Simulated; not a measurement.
**K on W(100): change of the work function**

Aim: the work function of W(100) at several coverages of K (hollow site), and the dipole that each adsorbate carries.

Program: an electronic-structure code. Level of theory: plane-wave DFT, PBE, built-in PAW. Results are calculated unless marked as measured.

## (1) The structure

The cell holds 5 atoms: 5 W. Cell: a = 3.160 Å, b = 3.160 Å, c = 24.320 Å, α = 90.0°, β = 90.0°, γ = 90.0°. Vacuum lies along c.

Coordinates:

```cif
data_structure
_symmetry_space_group_name_H-M 'P 1'
_symmetry_Int_Tables_number 1
_cell_length_a 3.1600
_cell_length_b 3.1600
_cell_length_c 24.3200
_cell_angle_alpha 90.000
_cell_angle_beta 90.000
_cell_angle_gamma 90.000
_cell_volume 242.85
loop_
_atom_site_label
_atom_site_type_symbol
_atom_site_fract_x
_atom_site_fract_y
_atom_site_fract_z
_atom_site_occupancy
W1 W 0.00000 0.00000 0.37007 1
W2 W 0.50000 0.50000 0.43503 1
W3 W 0.00000 0.00000 0.50000 1
W4 W 0.50000 0.50000 0.56497 1
W5 W 0.00000 0.00000 0.62993 1
```

## (2) The clean slab

The bare slab comes first, as the zero from which every change is counted. The two lowest layers are held at bulk places and the upper ones relax. The dipole correction removes the false field that a one-sided slab makes across the periodic vacuum, so each face gets a flat vacuum level of its own.

input.yaml reads:

```yaml
crystal:
  lattice:
    - [3.16, 0.0, 0.0]
    - [0.0, 3.16, 0.0]
    - [0.0, 0.0, 24.32]
  atoms:
    - { symbol: W, position: [0.0, 0.0, 0.3700657895] }
    - { symbol: W, position: [0.5, 0.5, 0.4350328947] }
    - { symbol: W, position: [0.0, 0.0, 0.5] }
    - { symbol: W, position: [0.5, 0.5, 0.5649671053] }
    - { symbol: W, position: [0.0, 0.0, 0.6299342105] }
kpoints:
  mp_grid: { grid: [12, 12, 1] }
hamiltonian:
  xc: pbe
scf:
  occupations: { method: fermi_dirac, width: 0.1 }
  convergence: { dr2_threshold: 1.0e-08 }
efield:
  axis: 3
  dipole_correction: true
  ramp_position: 0.97
  ramp_width: 0.06
relax:
  f_tol: 0.02
  max_steps: 60
  constraints: [{ sites: [0, 1] }]
output:
  write_potential: true
  write_density: true
  volumetric_format: npy
```

Run with:

```
$ dft run input.yaml --threads 4 --pin off --max-ram 16384MiB --backend cpu --events-out ev --progress --plain --runs-dir out
```

Numbers of over 12 decimals in the logs are rounded to 6 here.

The program printed:

```text
Engine: dft, aarch64-unknown-linux-gnu
Pseudopotentials: kind: paw
Pseudopotential: W, paw, valence charge 14, recommended cutoff 420 eV (normal), W.paw
Functional definition: PBE
  parameter kappa = 0.804
  parameter beta = 0.066725
  exchange = pbe_x(kappa = kappa, mu = beta*pi^2/3)
  correlation = pbe_c(beta = beta)
Crystal: 5 atoms, lattice volume = 242.850 Å³
Basis set: ecut = 420 eV, 4785 PW (Γ), exchange–correlation on 48×48×360 points (8 copies of the dense FFT grid, shifted against one another)
Bands: 42, of which v1, the nominal top of the filled ones, is band 35 counted from 1 (34 counted from 0)
Symmetry: 8 space group operations
k-points: 28 of 144
Non-local potential: W, projectors of the file, l = 0: 3, l = 1: 2, l = 2: 2, l = 3: 1
PAW form: soft (Blöchl's): semilocal exchange-correlation on the pseudo side does not see the compensation charge
PAW one-centre angular grid: W, 590 points (default); XC on 64 Gauss nodes
Initial density: superposition of atomic densities (neutral atoms: chi_scale 0, normalization atom), corrected by the library's trained network
Initial wavefunctions: pseudopotential atomic-orbital guess
Functional: x = pbe(κ = 0.804, μ = 0.219515), c = pbe(β = 0.066725)
SCF iter   1: F=—  HF=-51918.951096 eV  |F-HF|=—  |Δ(HF+E_count)|=         —  Δρ=5.95e-3  dr2=2.55e-1  ethr=1.77e-3  p=0.000 e·Å  D=6.81e-15 V/Å  ΔV_dip=-0.00 eV  dr2_dipole=1.36e-7  V_vac-E_F(+/−)=4.35/4.35 eV  ⟨swp⟩=8.6  Hψ=5700  notcnv=0
efield: sawtooth ramp at fractional position 0.9700 (set: `efield.ramp_position`, or a place that a band, a saddle search or an elastic batch's reference lends), width 0.0600; the density the first Hamiltonian is built on has a dipole p = 0.000 e·Å; the dipole correction subtracts the counter field D = 6.81e-15 V/Å, which shifts the + side's vacuum level by -0.00 eV against the − side's; the planar-averaged density in the ramp window peaks in size at 1.3e-5 e/Å³
preconditioner: auto → LDOS  [metal: Δε(μ)=0.012 eV  Ē_g=4.218 eV  σ=0.100 eV  W_gap=0.03  n_scr=44 (ndim 8)  ℏωp=13.1 eV  f_vac=0.578  D(μ)=6.08/eV (n_scr^D=36)  β→1.0]
SCF iter   2: F=—  HF=-51918.934199 eV  |F-HF|=—  |Δ(HF+E_count)|=   1.69e-2  Δρ=4.40e-3  dr2=1.09e-1  ethr=3.64e-4  p=0.000 e·Å  D=4.17e-6 V/Å  ΔV_dip=-0.00 eV  dr2_dipole=3.08e-7  V_vac-E_F(+/−)=4.26/4.26 eV  ⟨swp⟩=2.3  Hψ=2028  notcnv=0
SCF iter   3: F=—  HF=-51918.923002 eV  |F-HF|=—  |Δ(HF+E_count)|=   1.12e-2  Δρ=1.09e-3  dr2=7.42e-3  ethr=1.56e-4  p=0.000 e·Å  D=2.29e-6 V/Å  ΔV_dip=-0.00 eV  dr2_dipole=1.82e-8  V_vac-E_F(+/−)=4.26/4.26 eV  ⟨swp⟩=2.0  Hψ=1782  notcnv=0
SCF iter   4: F=—  HF=-51918.923165 eV  |F-HF|=—  |Δ(HF+E_count)|=   1.63e-4  Δρ=3.17e-4  dr2=3.30e-4  ethr=1.06e-5  p=0.000 e·Å  D=1.72e-6 V/Å  ΔV_dip=-0.00 eV  dr2_dipole=1.10e-9  V_vac-E_F(+/−)=4.24/4.24 eV  ⟨swp⟩=2.3  Hψ=1596  notcnv=0
SCF iter   5: F=—  HF=-51918.923261 eV  |F-HF|=—  |Δ(HF+E_count)|=   9.64e-5  Δρ=1.24e-4  dr2=3.15e-5  ethr=4.72e-7  p=0.000 e·Å  D=1.00e-6 V/Å  ΔV_dip=-0.00 eV  dr2_dipole=1.38e-10  V_vac-E_F(+/−)=4.23/4.23 eV  ⟨swp⟩=3.1  Hψ=2006  notcnv=0
SCF iter   6: F=—  HF=-51918.923293 eV  |F-HF|=—  |Δ(HF+E_count)|=   3.16e-5  Δρ=4.17e-5  dr2=4.78e-6  ethr=4.50e-8  p=0.000 e·Å  D=1.96e-7 V/Å  ΔV_dip=-0.00 eV  dr2_dipole=5.97e-16  V_vac-E_F(+/−)=4.23/4.23 eV  ⟨swp⟩=2.6  Hψ=2033  notcnv=0
SCF iter   7: F=—  HF=-51918.923579 eV  |F-HF|=—  |Δ(HF+E_count)|=   2.87e-4  Δρ=1.09e-5  dr2=2.41e-7  ethr=6.83e-9  p=0.000 e·Å  D=5.72e-8 V/Å  ΔV_dip=-0.00 eV  dr2_dipole=9.73e-12  V_vac-E_F(+/−)=4.23/4.23 eV  ⟨swp⟩=3.0  Hψ=2273  notcnv=0
SCF iter   8: F=—  HF=-51918.923580 eV  |F-HF|=—  |Δ(HF+E_count)|=   8.23e-7  Δρ=2.94e-6  dr2=3.54e-8  ethr=3.44e-10  p=-0.000 e·Å  D=-2.19e-9 V/Å  ΔV_dip=0.00 eV  dr2_dipole=1.09e-13  V_vac-E_F(+/−)=4.23/4.23 eV  ⟨swp⟩=3.1  Hψ=2343  notcnv=0
SCF iter   9: F=-51918.923580 eV  HF=-51918.923580 eV  |F-HF|=8.37e-9  |Δ(HF+E_count)|=   5.98e-8  Δρ=8.67e-7  dr2=5.35e-9  ethr=1.43e-11  p=-0.000 e·Å  D=-1.94e-8 V/Å  ΔV_dip=0.00 eV  dr2_dipole=1.47e-12  V_vac-E_F(+/−)=4.23/4.23 eV  ⟨swp⟩=11.4  Hψ=8999  notcnv=0
SCF 1 converged in 9 iterations: F = -51918.923580 eV  dr2 = 5.35e-9
  greatest PAW one-centre occupation: 1.000 electrons in one spin orbital (limit 2), on the W atom at site 0 (counted from 0), in its partial waves of l = 0
relax step   1: F+E_penalty+E_count = -51918.92358024 eV  Δ(F+E_penalty+E_count) = +0.000e0 eV  max|allowed force component| = 1.592e0 eV/Å  Δτ_max = 0.0000 Å  (9 SCF iters, accepted)
Initial density: handed on by an earlier stage of this run
Initial wavefunctions: those handed on with the density
SCF iter   1: F=—  HF=-51918.860680 eV  |F-HF|=—  |Δ(HF+E_count)|=         —  Δρ=1.54e-2  dr2=6.16e0  ethr=3.10e-3  p=-0.000 e·Å  D=-1.58e-7 V/Å  ΔV_dip=0.00 eV  dr2_dipole=1.87e0  V_vac-E_F(+/−)=4.30/4.30 eV  ⟨swp⟩=6.5  Hψ=3751  notcnv=0
efield: sawtooth ramp at fractional position 0.9700 (set: `efield.ramp_position`, or a place that a band, a saddle search or an elastic batch's reference lends), width 0.0600; the density the first Hamiltonian is built on has a dipole p = -0.000 e·Å; the dipole correction subtracts the counter field D = -1.58e-7 V/Å, which shifts the + side's vacuum level by +0.00 eV against the − side's; the planar-averaged density in the ramp window peaks in size at 1.5e-6 e/Å³
preconditioner: auto → LDOS  [metal: Δε(μ)=0.006 eV  Ē_g=4.379 eV  σ=0.100 eV  W_gap=0.01  n_scr=44 (ndim 8)  ℏωp=13.1 eV  f_vac=0.587  D(μ)=5.24/eV (n_scr^D=14)  β→1.0]
SCF iter   2: F=—  HF=-51918.713984 eV  |F-HF|=—  |Δ(HF+E_count)|=   1.47e-1  Δρ=5.16e-3  dr2=4.47e-1  ethr=3.10e-3  p=0.010 e·Å  D=7.11e-3 V/Å  ΔV_dip=-0.17 eV  dr2_dipole=4.53e-2  V_vac-E_F(+/−)=4.02/4.20 eV  ⟨swp⟩=2.5  Hψ=1825  notcnv=0
SCF iter   3: F=—  HF=-51918.691290 eV  |F-HF|=—  |Δ(HF+E_count)|=   2.27e-2  Δρ=2.17e-3  dr2=7.74e-2  ethr=6.38e-4  p=0.001 e·Å  D=9.34e-4 V/Å  ΔV_dip=-0.02 eV  dr2_dipole=4.37e-3  V_vac-E_F(+/−)=4.21/4.23 eV  ⟨swp⟩=2.5  Hψ=1825  notcnv=0
SCF iter   4: F=—  HF=-51918.684666 eV  |F-HF|=—  |Δ(HF+E_count)|=   6.62e-3  Δρ=4.62e-4  dr2=2.96e-3  ethr=1.11e-4  p=0.004 e·Å  D=2.87e-3 V/Å  ΔV_dip=-0.07 eV  dr2_dipole=7.96e-4  V_vac-E_F(+/−)=4.16/4.23 eV  ⟨swp⟩=2.2  Hψ=1741  notcnv=0
SCF iter   5: F=—  HF=-51918.684365 eV  |F-HF|=—  |Δ(HF+E_count)|=   3.01e-4  Δρ=1.49e-4  dr2=1.60e-4  ethr=4.23e-6  p=0.004 e·Å  D=3.15e-3 V/Å  ΔV_dip=-0.08 eV  dr2_dipole=3.00e-6  V_vac-E_F(+/−)=4.15/4.23 eV  ⟨swp⟩=2.4  Hψ=1933  notcnv=0
[...]
SCF iter   6: F=—  HF=-51919.034438 eV  |F-HF|=—  |Δ(HF+E_count)|=   2.45e-6  Δρ=3.86e-5  dr2=9.60e-6  ethr=8.13e-8  p=0.007 e·Å  D=5.01e-3 V/Å  ΔV_dip=-0.12 eV  dr2_dipole=2.38e-6  V_vac-E_F(+/−)=4.13/4.25 eV  ⟨swp⟩=2.0  Hψ=1754  notcnv=0
SCF iter   7: F=—  HF=-51919.034732 eV  |F-HF|=—  |Δ(HF+E_count)|=   2.94e-4  Δρ=1.68e-5  dr2=1.14e-6  ethr=1.37e-8  p=0.006 e·Å  D=4.83e-3 V/Å  ΔV_dip=-0.12 eV  dr2_dipole=2.79e-7  V_vac-E_F(+/−)=4.13/4.25 eV  ⟨swp⟩=2.3  Hψ=1674  notcnv=0
SCF iter   8: F=—  HF=-51919.034732 eV  |F-HF|=—  |Δ(HF+E_count)|=   3.20e-7  Δρ=6.21e-6  dr2=1.03e-7  ethr=1.62e-9  p=0.006 e·Å  D=4.79e-3 V/Å  ΔV_dip=-0.12 eV  dr2_dipole=1.66e-10  V_vac-E_F(+/−)=4.13/4.25 eV  ⟨swp⟩=2.5  Hψ=1992  notcnv=0
SCF iter   9: F=—  HF=-51919.034733 eV  |F-HF|=—  |Δ(HF+E_count)|=   1.32e-7  Δρ=2.55e-6  dr2=3.68e-8  ethr=1.43e-11  p=0.006 e·Å  D=4.77e-3 V/Å  ΔV_dip=-0.12 eV  dr2_dipole=6.24e-10  V_vac-E_F(+/−)=4.13/4.25 eV  ⟨swp⟩=12.2  Hψ=9836  notcnv=0
SCF iter  10: F=-51919.034733 eV  HF=-51919.034733 eV  |F-HF|=8.15e-9  |Δ(HF+E_count)|=   8.21e-9  Δρ=7.82e-7  dr2=2.91e-9  ethr=1.43e-11  p=0.006 e·Å  D=4.77e-3 V/Å  ΔV_dip=-0.12 eV  dr2_dipole=2.47e-11  V_vac-E_F(+/−)=4.13/4.25 eV  ⟨swp⟩=9.2  Hψ=8766  notcnv=0
SCF 3 converged in 10 iterations: F = -51919.034733 eV  dr2 = 2.91e-9
relax step   3: F+E_penalty+E_count = -51919.03473260 eV  Δ(F+E_penalty+E_count) = -1.112e-1 eV  max|allowed force component| = 2.016e-1 eV/Å  Δτ_max = 0.0990 Å  (10 SCF iters, accepted)
SCF iter   1: F=—  HF=-51919.036582 eV  |F-HF|=—  |Δ(HF+E_count)|=         —  Δρ=7.31e-4  dr2=7.74e-3  ethr=3.62e-4  p=0.006 e·Å  D=4.77e-3 V/Å  ΔV_dip=-0.12 eV  dr2_dipole=1.41e-3  V_vac-E_F(+/−)=4.13/4.25 eV  ⟨swp⟩=1.9  Hψ=1723  notcnv=0
efield: sawtooth ramp at fractional position 0.9700 (set: `efield.ramp_position`, or a place that a band, a saddle search or an elastic batch's reference lends), width 0.0600; the density the first Hamiltonian is built on has a dipole p = 0.006 e·Å; the dipole correction subtracts the counter field D = 4.77e-3 V/Å, which shifts the + side's vacuum level by -0.12 eV against the − side's; the planar-averaged density in the ramp window peaks in size at 2.1e-6 e/Å³
preconditioner: auto → LDOS  [metal: Δε(μ)=0.017 eV  Ē_g=4.256 eV  σ=0.100 eV  W_gap=0.04  n_scr=44 (ndim 8)  ℏωp=13.1 eV  f_vac=0.581  D(μ)=6.09/eV (n_scr^D=36)  β→1.0]
SCF iter   2: F=—  HF=-51919.036463 eV  |F-HF|=—  |Δ(HF+E_count)|=   1.19e-4  Δρ=4.41e-4  dr2=2.28e-3  ethr=1.11e-5  p=0.006 e·Å  D=4.44e-3 V/Å  ΔV_dip=-0.11 eV  dr2_dipole=2.62e-5  V_vac-E_F(+/−)=4.14/4.25 eV  ⟨swp⟩=2.0  Hψ=1771  notcnv=0
SCF iter   3: F=—  HF=-51919.036284 eV  |F-HF|=—  |Δ(HF+E_count)|=   1.79e-4  Δρ=1.27e-4  dr2=1.73e-4  ethr=3.26e-6  p=0.006 e·Å  D=4.65e-3 V/Å  ΔV_dip=-0.11 eV  dr2_dipole=2.42e-8  V_vac-E_F(+/−)=4.14/4.25 eV  ⟨swp⟩=2.1  Hψ=1634  notcnv=0
SCF iter   4: F=—  HF=-51919.036259 eV  |F-HF|=—  |Δ(HF+E_count)|=   2.49e-5  Δρ=2.81e-5  dr2=2.75e-6  ethr=2.47e-7  p=0.006 e·Å  D=4.59e-3 V/Å  ΔV_dip=-0.11 eV  dr2_dipole=2.07e-8  V_vac-E_F(+/−)=4.14/4.25 eV  ⟨swp⟩=3.1  Hψ=1945  notcnv=0
SCF iter   5: F=—  HF=-51919.036537 eV  |F-HF|=—  |Δ(HF+E_count)|=   2.78e-4  Δρ=1.20e-5  dr2=5.50e-7  ethr=3.93e-9  p=0.006 e·Å  D=4.56e-3 V/Å  ΔV_dip=-0.11 eV  dr2_dipole=7.15e-9  V_vac-E_F(+/−)=4.14/4.25 eV  ⟨swp⟩=2.9  Hψ=2276  notcnv=0
SCF iter   6: F=—  HF=-51919.036538 eV  |F-HF|=—  |Δ(HF+E_count)|=   4.48e-7  Δρ=5.04e-6  dr2=1.34e-7  ethr=7.85e-10  p=0.006 e·Å  D=4.56e-3 V/Å  ΔV_dip=-0.11 eV  dr2_dipole=2.24e-9  V_vac-E_F(+/−)=4.14/4.25 eV  ⟨swp⟩=2.3  Hψ=1805  notcnv=0
SCF iter   7: F=—  HF=-51919.036538 eV  |F-HF|=—  |Δ(HF+E_count)|=   1.56e-7  Δρ=1.69e-6  dr2=1.86e-8  ethr=1.91e-10  p=0.006 e·Å  D=4.56e-3 V/Å  ΔV_dip=-0.11 eV  dr2_dipole=2.72e-10  V_vac-E_F(+/−)=4.14/4.25 eV  ⟨swp⟩=2.4  Hψ=1669  notcnv=0
SCF iter   8: F=-51919.036538 eV  HF=-51919.036538 eV  |F-HF|=9.17e-10  |Δ(HF+E_count)|=   2.06e-8  Δρ=2.85e-7  dr2=4.76e-10  ethr=1.43e-11  p=0.006 e·Å  D=4.56e-3 V/Å  ΔV_dip=-0.11 eV  dr2_dipole=4.89e-11  V_vac-E_F(+/−)=4.14/4.25 eV  ⟨swp⟩=11.2  Hψ=8810  notcnv=0
SCF 4 converged in 8 iterations: F = -51919.036538 eV  dr2 = 4.76e-10
relax step   4: F+E_penalty+E_count = -51919.03653794 eV  Δ(F+E_penalty+E_count) = -1.805e-3 eV  max|allowed force component| = 1.013e-2 eV/Å  Δτ_max = 0.0132 Å  (8 SCF iters, accepted)
NSCF: frozen V_eff on 28 k-points
the band table was solved once a step of the walk had ended and its energy, with any forces and stress, was formed, with the checks that follow a solve (5706 applications of the Hamiltonian). They found nothing against the state; the energy, forces and stress were not computed again (output.eigenvalues in the input reference)
WARN: The output density's exchange-correlation potential varies sharply where the density is thin. Do not read a vacuum level from v_tot or v_xc, or from such a field of the output density. On a cell that repeats whose density bears no net charge and no dipole along the vacuum's axis use v_es (v_loc + v_h of the components); under efield.dipole_correction with no amplitude use v_es + v_field, which holds any externa [...]
SCF converged after 8 iterations
Free energy (F): -51919.036538 eV
Harris-Foulkes:  -51919.036538 eV  (|F-HF|=9.17e-10)
Internal energy: -51918.841452 eV  (E = F + TS)
E sigma→0 (E₀):  -51918.938995 eV
Entropy (-TS):   -0.195086 eV (-39.017 meV/atom)
Fermi energy:    4.625999 eV
Dipole field:    D = 0.004553 V/Å  (p = 0.006111 e·Å, saw-weighted, corrected)
Work function:   Φ+ = 4.1402 eV   Φ− = 4.2509 eV
Levels:          The Fermi level and band energies are counted from a zero that moves with the ramp; work functions are not
--- Per-component energies (eV) ---
  E_band       = -1645.874117
  E_kinetic    = 2239.392053
  E_local      = -86026.431704  (includes V_loc(G=0)·N_el)
  E_nonlocal   = 8.030762
  E_hartree    = 41971.393780
  E_xc         = -1327.462600
  E_vxc        = -1184.410986  (∫ρ·V_xc dr)
  E_paw        = -42812.968297  (= ΣΔE_a)
  E_vpaw       = -625.239658  (= ΣTr[D̂ρ^β])
  E_aug_tail   = -0.000292  (compensation charges beyond the density's cutoff)
  E_efield     = 0.000014  (sawtooth field / dipole correction)
  E_vefield    = 0.001484  (∫n·V_field dr)
  E_ewald      = 34029.204834
  E_smearing   = -0.195086  (= −TS)
  E_closure    = -0.000000  (closes the sum)
  Σ components = -51919.036538   (vs F -51919.036538, Δ=0.00e0)
--- Forces (eV/Å), atoms counted from 1 ---
  atom   1  W      0.00000000    -0.00000000     1.17619827
  atom   2  W     -0.00000000     0.00000000    -1.16365842
  atom   3  W      0.00000000     0.00000000     0.00643896
  atom   4  W     -0.00000000     0.00000000    -0.00883341
  atom   5  W     -0.00000000     0.00000000    -0.01013391
  max |Σ_I F_I| component: 1.15e-5 eV/Å
--- Band table (eV; the first three rows and the last of 28) ---
  k-point 0: bands = [... 31 lower, 3.9668, 3.9668, 4.2629, 4.3964, 4.5526, 4.7209, 4.7256, 4.7256, ... 3 higher]
  k-point 1: bands = [... 31 lower, 3.9951, 4.0760, 4.0848, 4.3099, 4.4402, 4.6657, 5.2346, 5.2855, ... 3 higher]
  k-point 2: bands = [... 31 lower, 3.8308, 3.8974, 3.9275, 4.0569, 4.7980, 5.0730, 5.4757, 5.6383, ... 3 higher]
  k-point 27: bands = [... 31 lower, 3.6812, 3.6812, 6.3929, 6.3929, 6.4506, 6.5904, 7.0051, 7.0051, ... 3 higher]
--- Relaxed structure (4 steps of the walk, 3 accepted, 0 SCFs on fresh bases) ---
  F+E_penalty+E_count = -51919.03653794 eV   max|allowed force component| = 1.013e-2 eV/Å
  atoms:
    - { symbol: W, position: [0.0, 0.0, 0.3700657895] }
    - { symbol: W, position: [0.500000, 0.500000, 0.435033] }
    - { symbol: W, position: [0, 0, 0.499966] }
    - { symbol: W, position: [0.500000, 0.500000, 0.567590] }
    - { symbol: W, position: [-5.274927382685451e-18, 0, 0.626407] }
```

The job ended after 32 s (4 threads of Arm Neoverse V1, shared host; peak memory 0.63 GiB).

The steps of the relaxation:

```tsv
step	energy less that of the first step (eV)	largest force component (eV/Å)
1	0.0000	1.5923
2	0.2389	2.9711
3	-0.1112	0.2016
4	-0.1130	0.0101
```

Relaxation step 2 was tried and not accepted.

Forces are held to the 8 operations that the run works with; a distortion that breaks them can't arise in this run.

The atoms that moved most (Å):

```tsv
atom	dx	dy	dz	length
W5	0.000	0.000	-0.086	0.086
W4	0.000	0.000	0.064	0.064
```

The relaxed structure:

```xyz
5
Lattice="3.1600 0.0000 0.0000 0.0000 3.1600 0.0000 0.0000 0.0000 24.3200" Properties=species:S:1:pos:R:3
W     0.0000    0.0000    9.0000
W     1.5800    1.5800   10.5800
W     0.0000    0.0000   12.1592
W     1.5800    1.5800   13.8038
W     0.0000    0.0000   15.2342
```

Numbers from this step:

| Property | Result |
| --- | --- |
| energy at zero smearing | -51918.9390 eV |
| work function, upper face | 4.140 eV |
| work function, lower face | 4.251 eV |
| dipole along the normal | 0.006111 e·Å |
| step between the vacuum levels | -0.1107 eV |

Running mean over 1.58 Å of the planar mean; the ramp of the sawtooth is left out. Table of electron's electrostatic potential energy less the Fermi level by z:

```tsv
z (Å)	electron's electrostatic potential energy less the Fermi level (eV)
3.0	4.25
3.5	4.25
4.0	4.25
4.5	4.25
5.0	4.24
5.5	4.22
6.0	4.16
6.5	3.97
7.0	3.41
7.5	1.68
8.0	-2.58
8.5	-8.00
9.0	-11.3
9.5	-12.2
10.0	-12.4
10.5	-12.5
11.0	-12.6
11.5	-12.7
12.0	-12.6
12.5	-12.2
13.0	-12.0
13.5	-12.4
14.0	-13.4
14.5	-13.9
15.0	-13.0
15.5	-10.2
16.0	-5.21
16.5	-0.0115
17.0	2.77
17.5	3.68
18.0	3.99
18.5	4.09
19.0	4.12
19.5	4.13
20.0	4.14
20.5	4.14
21.0	4.14
```

The relaxation took 4 steps and lowered the energy by 0.11 eV; the largest force on the free atoms ends at 0.010 eV/Å.

The work function of the upper face is 4.14 eV.

[end of part 1 of 4]

[Logs are printed without paths, hosts, clocks, repeated set-up lines and the standing remarks that a program may print on its own settings, such as how far it seeks lower states.]

[Hosts, paths, dates, database ids (printed as entryN), source tags and the programs' standing remarks are cut or masked in the printed files.]

[Maps of the electrostatic potential energy from the program leave out the sawtooth potential of an applied field or a dipole correction, so their vacuum need not be flat; planar profiles and work functions include it.]
